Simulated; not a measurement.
# Thickness series of a NbN/GaN/TaC junction, part 2 of 6

Wanted: T(E), the conductance and its decay constant for NbN/GaN/TaC. The lower electrode is NbN rock salt(111), the upper one TaC rock salt(111); the barrier is GaN wurtzite(0001) (whole bilayers). In the first transport cell, after relaxation, the nearest pair of electrode and barrier is Nb–N at 2.51 Å, at a slant, at the lower face and C–Ga at 2.51 Å, at a slant, at the upper one. All share a net of side 3.125 Å, which strains the lower electrode by +0.0 %, the upper one by -1.4 % and the barrier by -2.9 %, against typed lattice constants near PBE's. The first steps treat the bulk electrodes alone.

PBE DFT, plane waves, PAW files (the session's first sound run).

So far. Step 2 (Layer spacing of the electrode, electrode NbN rock …): Little changed from the start: no atom moved by 0.005 Å and no cell edge by 0.1 %.

## Step 4: Relaxing the interfaces

System of this step: NbN/GaN/TaC. The cell holds 16 atoms: 6 N, 2 Nb, 4 Ga, 2 C and 2 Ta. Cell: a = 3.125 Å, b = 3.125 Å, c = 35.108 Å, α = 90.0°, β = 90.0°, γ = 120.0°. Vacuum lies along c.

Tunnelling depends exponentially on distance, so the interfaces are relaxed first. A short slab in vacuum serves: only the barrier and the layers next to it are taken over, and later cells can add or drop layers in the barrier's middle. The dipole correction removes the field that unlike faces would set up across the vacuum.

input.yaml

```yaml
crystal:
  lattice:
    - [3.125, 0.0, 0.0]
    - [-1.5625, 2.7063293868, 0.0]
    - [0.0, 0.0, 35.1075157358]
  atoms:
    - { symbol: "N", position: [0.0, 0.0, 0.2278714353] }
    - { symbol: Nb, position: [0.33333333, 0.66666667, 0.2642186903] }
    - { symbol: "N", position: [0.66666667, 0.33333333, 0.3005659452] }
    - { symbol: Nb, position: [0.0, 0.0, 0.3369132002] }
    - { symbol: "N", position: [0.33333333, 0.66666667, 0.3819933869] }
    - { symbol: Ga, position: [0.66666667, 0.33333333, 0.4007309912] }
    - { symbol: "N", position: [0.66666667, 0.33333333, 0.4581625102] }
    - { symbol: Ga, position: [0.33333333, 0.66666667, 0.4769001145] }
    - { symbol: "N", position: [0.33333333, 0.66666667, 0.5343316335] }
    - { symbol: Ga, position: [0.66666667, 0.33333333, 0.5530692379] }
    - { symbol: "N", position: [0.66666667, 0.33333333, 0.6105007568] }
    - { symbol: Ga, position: [0.33333333, 0.66666667, 0.6292383612] }
    - { symbol: C, position: [0.66666667, 0.33333333, 0.6605706835] }
    - { symbol: Ta, position: [0.0, 0.0, 0.6977566439] }
    - { symbol: C, position: [0.33333333, 0.66666667, 0.7349426043] }
    - { symbol: Ta, position: [0.66666667, 0.33333333, 0.7721285647] }
kpoints:
  mp_grid: { grid: [8, 8, 1] }
scf:
  occupations: { method: fermi_dirac, width: 0.1 }
  max_iter: 150
hamiltonian:
  xc: pbe
efield:
  axis: 3
  dipole_correction: true
relax:
  f_tol: 0.04
  max_steps: 60
output:
  forces: true
```

Command:

```bash
> dft run input.yaml --threads 4 --pin off --max-ram 12288MiB --backend cpu --events-out ev --progress --plain --runs-dir out
```

Numbers of over 12 decimals in the logs are rounded to 6 here.

Output:

```text
[...]
Crystal: 16 atoms, lattice volume = 296.914 Å³
Basis set: ecut = 420 eV, 5757 PW (Γ), exchange–correlation on 48×48×480 points (8 copies of the dense FFT grid, shifted against one another)
Bands: 87, of which v1, the nominal top of the filled ones, is band 71 counted from 1 (70 counted from 0)
Symmetry: 6 space group operations
[...]
k-points: 10 of 64 (time reversal used)
[...]
SCF iter   1: F=—  HF=-46907.731095 eV  |F-HF|=—  |Δ(HF+E_count)|=         —  Δρ=1.06e-2  dr2=1.83e1  ethr=1.77e-3  p=0.078 e·Å  D=4.73e-2 V/Å  ΔV_dip=-1.66 eV  dr2_dipole=1.35e1  V_vac-E_F(+/−)=5.19/6.86 eV  ⟨swp⟩=7.7  Hψ=4083  notcnv=0  defer=2
efield: sawtooth ramp at fractional position 0.9500 (placed from the atoms, in the widest stretch of the axis that holds none; the zero of the levels goes with the place), width 0.1000; the density the first Hamiltonian is built on has a dipole p = 0.078 e·Å; the dipole correction subtracts the counter field D = 4.73e-2 V/Å, which shifts the + side's vacuum level by -1.66 eV against the − side's; the planar-averaged density in the ramp window peaks in size at 1.5e-4 e/Å³
[...]
SCF iter   2: F=—  HF=-46907.544227 eV  |F-HF|=—  |Δ(HF+E_count)|=   1.87e-1  Δρ=6.29e-3  dr2=1.39e0  ethr=1.77e-3  p=0.108 e·Å  D=6.56e-2 V/Å  ΔV_dip=-2.30 eV  dr2_dipole=5.61e-1  V_vac-E_F(+/−)=5.10/7.40 eV  ⟨swp⟩=2.1  Hψ=1131  notcnv=0  defer=8
[...]
SCF iter   8: F=-46907.502768 eV  HF=-46907.502793 eV  |F-HF|=2.46e-5  |Δ(HF+E_count)|=   1.84e-5  Δρ=6.59e-5  dr2=3.27e-5  ethr=2.82e-8  p=0.111 e·Å  D=6.77e-2 V/Å  ΔV_dip=-2.38 eV  dr2_dipole=1.24e-7  V_vac-E_F(+/−)=5.02/7.40 eV  ⟨swp⟩=4.0  Hψ=3861  notcnv=0
SCF 1 converged in 8 iterations: F = -46907.502768 eV  dr2 = 3.27e-5
[...]
relax step   1: F+E_penalty+E_count = -46907.50276796 eV  Δ(F+E_penalty+E_count) = +0.000e0 eV  max|allowed force component| = 4.728e0 eV/Å  Δτ_max = 0.0000 Å  (8 SCF iters, dr2 threshold 4.00e-5 eV, accepted)
[...]
SCF iter   1: F=—  HF=-46909.515202 eV  |F-HF|=—  |Δ(HF+E_count)|=         —  Δρ=1.70e-2  dr2=6.63e0  ethr=3.10e-3  p=0.111 e·Å  D=6.77e-2 V/Å  ΔV_dip=-2.38 eV  dr2_dipole=3.75e0  V_vac-E_F(+/−)=5.15/7.53 eV  ⟨swp⟩=5.8  Hψ=2321  notcnv=0  defer=6
efield: sawtooth ramp at fractional position 0.9500 (handed on by an earlier solve), width 0.1000; the density the first Hamiltonian is built on has a dipole p = 0.111 e·Å; the dipole correction subtracts the counter field D = 6.77e-2 V/Å, which shifts the + side's vacuum level by -2.38 eV against the − side's; the planar-averaged density in the ramp window peaks in size at 1.8e-5 e/Å³
[...]
SCF iter   2: F=—  HF=-46909.367706 eV  |F-HF|=—  |Δ(HF+E_count)|=   1.47e-1  Δρ=1.32e-2  dr2=6.74e-1  ethr=3.10e-3  p=0.024 e·Å  D=1.48e-2 V/Å  ΔV_dip=-0.52 eV  dr2_dipole=6.94e-2  V_vac-E_F(+/−)=4.93/5.45 eV  ⟨swp⟩=3.0  Hψ=1549  notcnv=0  defer=13
[...]
SCF iter   9: F=-46909.233065 eV  HF=-46909.233081 eV  |F-HF|=1.56e-5  |Δ(HF+E_count)|=   1.00e-5  Δρ=4.22e-5  dr2=1.08e-5  ethr=7.04e-8  p=0.059 e·Å  D=3.57e-2 V/Å  ΔV_dip=-1.25 eV  dr2_dipole=5.90e-6  V_vac-E_F(+/−)=4.93/6.19 eV  ⟨swp⟩=3.6  Hψ=3530  notcnv=0
SCF 2 converged in 9 iterations: F = -46909.233065 eV  dr2 = 1.08e-5
relax step   2: F+E_penalty+E_count = -46909.23306515 eV  Δ(F+E_penalty+E_count) = -1.730e0 eV  max|allowed force component| = 3.190e0 eV/Å  Δτ_max = 0.1951 Å  (9 SCF iters, dr2 threshold 1.00e-4 eV, accepted)
SCF iter   1: F=—  HF=-46910.503130 eV  |F-HF|=—  |Δ(HF+E_count)|=         —  Δρ=2.19e-2  dr2=3.39e1  ethr=3.10e-3  p=0.059 e·Å  D=3.57e-2 V/Å  ΔV_dip=-1.25 eV  dr2_dipole=2.51e1  V_vac-E_F(+/−)=5.13/6.39 eV  ⟨swp⟩=5.9  Hψ=2578  notcnv=0  defer=8
[...]
SCF iter  10: F=-46910.014142 eV  HF=-46910.014148 eV  |F-HF|=6.13e-6  |Δ(HF+E_count)|=   2.56e-6  Δρ=3.69e-5  dr2=7.43e-6  ethr=7.04e-8  p=0.037 e·Å  D=2.23e-2 V/Å  ΔV_dip=-0.78 eV  dr2_dipole=2.86e-7  V_vac-E_F(+/−)=4.87/5.66 eV  ⟨swp⟩=3.7  Hψ=3536  notcnv=0
SCF 3 converged in 10 iterations: F = -46910.014142 eV  dr2 = 7.43e-6
relax step   3: F+E_penalty+E_count = -46910.01414160 eV  Δ(F+E_penalty+E_count) = -7.811e-1 eV  max|allowed force component| = 2.786e0 eV/Å  Δτ_max = 0.1948 Å  (10 SCF iters, dr2 threshold 1.00e-4 eV, accepted)
[...]
relax step   4: F+E_penalty+E_count = -46910.54618553 eV  Δ(F+E_penalty+E_count) = -5.320e-1 eV  max|allowed force component| = 9.882e-1 eV/Å  Δτ_max = 0.1933 Å  (9 SCF iters, dr2 threshold 1.00e-4 eV, accepted)
[...]
relax step   5: F+E_penalty+E_count = -46910.70603439 eV  Δ(F+E_penalty+E_count) = -1.598e-1 eV  max|allowed force component| = 5.560e-1 eV/Å  Δτ_max = 0.2000 Å  (7 SCF iters, dr2 threshold 1.00e-4 eV, accepted)
[...]
relax step   6: F+E_penalty+E_count = -46910.74942969 eV  Δ(F+E_penalty+E_count) = -4.340e-2 eV  max|allowed force component| = 3.736e-1 eV/Å  Δτ_max = 0.0928 Å  (7 SCF iters, dr2 threshold 3.89e-5 eV, accepted)
[...]
relax step   7: F+E_penalty+E_count = -46910.75867536 eV  Δ(F+E_penalty+E_count) = -9.246e-3 eV  max|allowed force component| = 8.515e-2 eV/Å  Δτ_max = 0.0205 Å  (5 SCF iters, dr2 threshold 4.42e-5 eV, accepted)
[...]
relax step   8: F+E_penalty+E_count = -46910.75903676 eV  Δ(F+E_penalty+E_count) = -3.614e-4 eV  max|allowed force component| = 4.762e-2 eV/Å  Δτ_max = 0.0109 Å  (9 SCF iters, accepted)
SCF iter   1: F=—  HF=-46910.759466 eV  |F-HF|=—  |Δ(HF+E_count)|=         —  Δρ=2.57e-4  dr2=1.24e-3  ethr=5.35e-6  p=0.045 e·Å  D=2.74e-2 V/Å  ΔV_dip=-0.96 eV  dr2_dipole=3.15e-4  V_vac-E_F(+/−)=4.95/5.92 eV  ⟨swp⟩=2.0  Hψ=1372  notcnv=0  defer=16
[...]
SCF iter   7: F=-46910.759223 eV  HF=-46910.759223 eV  |F-HF|=5.86e-8  |Δ(HF+E_count)|=   1.07e-8  Δρ=2.90e-6  dr2=9.17e-8  ethr=7.04e-11  p=0.045 e·Å  D=2.75e-2 V/Å  ΔV_dip=-0.97 eV  dr2_dipole=3.10e-11  V_vac-E_F(+/−)=4.95/5.92 eV  ⟨swp⟩=5.2  Hψ=3392  notcnv=0
[...]
SCF 9 converged in 7 iterations: F = -46910.759223 eV  dr2 = 9.17e-8
relax step   9: F+E_penalty+E_count = -46910.75922293 eV  Δ(F+E_penalty+E_count) = -1.862e-4 eV  max|allowed force component| = 6.617e-3 eV/Å  Δτ_max = 0.0034 Å  (7 SCF iters, accepted)
SCF converged after 7 iterations
Free energy (F): -46910.759223 eV
[...]
Internal energy: -46910.561490 eV  (E = F + TS)
E sigma→0 (E₀):  -46910.660356 eV
Entropy (-TS):   -0.197733 eV (-12.358 meV/atom)
Fermi energy:    7.092054 eV
Dipole field:    D = 0.027531 V/Å  (p = 0.045175 e·Å, saw-weighted, corrected)
Work function:   Φ+ = 4.9532 eV   Φ− = 5.9201 eV
Levels:          The Fermi level and band energies are counted from a zero that moves with the ramp; work functions are not
Vacuum region:   at the solve's end the planar-averaged density reaches 2.81e-5 e/Å³ inside the ramp window [0.9254, 0.0823] (bound 1e-5 e/Å³), and -1.51e-5 e/Å³ on another of its planes; by the running means of the window's planes the mean density over a ramp is at most 1.52e-5 e/Å³, which is held to the bound (the quickstart, § The vacuum guard, A window that rings)
[...]
--- Forces (eV/Å), atoms counted from 1 ---
  atom   1  N      0.00000000    -0.00000000    -0.00035435
  atom   2  Nb     0.00000000    -0.00000000    -0.00128779
  atom   3  N     -0.00000000     0.00000000     0.00018087
  atom   4  Nb     0.00000000    -0.00000000     0.00348927
  atom   5  N     -0.00000000     0.00000000    -0.00505426
  atom   6  Ga     0.00000000    -0.00000000     0.00662652
  atom   7  N      0.00000000    -0.00000000    -0.00399717
  atom   8  Ga    -0.00000000     0.00000000    -0.00016474
  atom   9  N      0.00000000     0.00000000     0.00163905
  atom  10  Ga     0.00000000    -0.00000000    -0.00034345
  atom  11  N      0.00000000    -0.00000000     0.00401376
  atom  12  Ga    -0.00000000     0.00000000    -0.00003305
  atom  13  C      0.00000000    -0.00000000    -0.00096027
  atom  14  Ta     0.00000000    -0.00000000    -0.00196136
  atom  15  C     -0.00000000     0.00000000     0.00104220
  atom  16  Ta     0.00000000    -0.00000000    -0.00268251
  max |Σ_I F_I| component: 1.53e-4 eV/Å
--- Relaxed structure (9 steps of the walk, 9 accepted, 0 SCFs on fresh bases) ---
  F+E_penalty+E_count = -46910.75922293 eV   max|allowed force component| = 6.617e-3 eV/Å
  atoms:
    - { symbol: N, position: [-1.887274168593521e-17, 1.619075245968497e-17, 0.225941] }
    - { symbol: Nb, position: [0.333333, 0.666667, 0.251809] }
    - { symbol: N, position: [0.666667, 0.333333, 0.290310] }
    - { symbol: Nb, position: [-2.2824322357763173e-17, 1.619075245968438e-17, 0.325478] }
    - { symbol: N, position: [0.333333, 0.666667, 0.375169] }
    - { symbol: Ga, position: [0.666667, 0.333333, 0.398983] }
    - { symbol: N, position: [0.666667, 0.333333, 0.453939] }
    - { symbol: Ga, position: [0.333333, 0.666667, 0.475038] }
    - { symbol: N, position: [0.333333, 0.666667, 0.529766] }
    - { symbol: Ga, position: [0.666667, 0.333333, 0.550947] }
    - { symbol: N, position: [0.666667, 0.333333, 0.605848] }
    - { symbol: Ga, position: [0.333333, 0.666667, 0.629596] }
    - { symbol: C, position: [0.666667, 0.333333, 0.679456] }
    - { symbol: Ta, position: [-1.2501027803243327e-17, 1.6190752459682882e-17, 0.711152] }
    - { symbol: C, position: [0.333333, 0.666667, 0.751981] }
    - { symbol: Ta, position: [0.666667, 0.333333, 0.784482] }
```

Elapsed: 58 s, on 4 threads of Arm Neoverse V1, shared host; peak memory 0.97 GiB; 3.7 min of CPU time.

Step by step:

```tsv
step	energy less that of the first step (eV)	largest force component (eV/Å)
1	0.0000	4.7283
2	-1.7303	3.1901
3	-2.5114	2.7858
4	-3.0434	0.9882
5	-3.2033	0.5560
6	-3.2467	0.3736
7	-3.2559	0.0852
8	-3.2563	0.0476
9	-3.2565	0.0066
```

Forces are held to the 6 operations that the run works with; a distortion that breaks them can't arise in this run.

The atoms that moved most (Å):

```tsv
atom	dx	dy	dz	length
C13	0.000	0.000	0.663	0.663
C15	0.000	0.000	0.598	0.598
Ta14	0.000	0.000	0.470	0.470
Nb2	0.000	0.000	-0.436	0.436
Ta16	0.000	0.000	0.434	0.434
Nb4	0.000	0.000	-0.401	0.401
N3	0.000	0.000	-0.360	0.360
N5	0.000	0.000	-0.240	0.240
```

The relaxed structure:

```cif
data_structure
_symmetry_space_group_name_H-M 'P 1'
_symmetry_Int_Tables_number 1
_cell_length_a 3.1250
_cell_length_b 3.1250
_cell_length_c 35.1075
_cell_angle_alpha 90.000
_cell_angle_beta 90.000
_cell_angle_gamma 120.000
_cell_volume 296.91
loop_
_atom_site_label
_atom_site_type_symbol
_atom_site_fract_x
_atom_site_fract_y
_atom_site_fract_z
_atom_site_occupancy
N1 N 0.00000 0.00000 0.22594 1
Nb2 Nb 0.33333 0.66667 0.25181 1
N3 N 0.66667 0.33333 0.29031 1
Nb4 Nb 0.00000 0.00000 0.32548 1
N5 N 0.33333 0.66667 0.37517 1
Ga6 Ga 0.66667 0.33333 0.39898 1
N7 N 0.66667 0.33333 0.45394 1
Ga8 Ga 0.33333 0.66667 0.47504 1
N9 N 0.33333 0.66667 0.52977 1
Ga10 Ga 0.66667 0.33333 0.55095 1
N11 N 0.66667 0.33333 0.60585 1
Ga12 Ga 0.33333 0.66667 0.62960 1
C13 C 0.66667 0.33333 0.67946 1
Ta14 Ta 0.00000 0.00000 0.71115 1
C15 C 0.33333 0.66667 0.75198 1
Ta16 Ta 0.66667 0.33333 0.78448 1
```

Numbers from this step:

- free energy: -46910.7592 eV
- Fermi energy: 7.092 eV

The largest force component on a free atom ends at 0.0066 eV/Å. At one or more of this run's solves the program warned of density in the dipole ramp over its bound, where dipole, forces and levels can be off.

[end of part 2 of 6]

[Logs are printed without paths, hosts, clocks, repeated set-up lines and the standing remarks that a program may print on its own settings, such as how far it seeks lower states.]

[Hosts, paths, dates, database ids (printed as entryN), source tags and the programs' standing remarks are cut or masked in the printed files.]
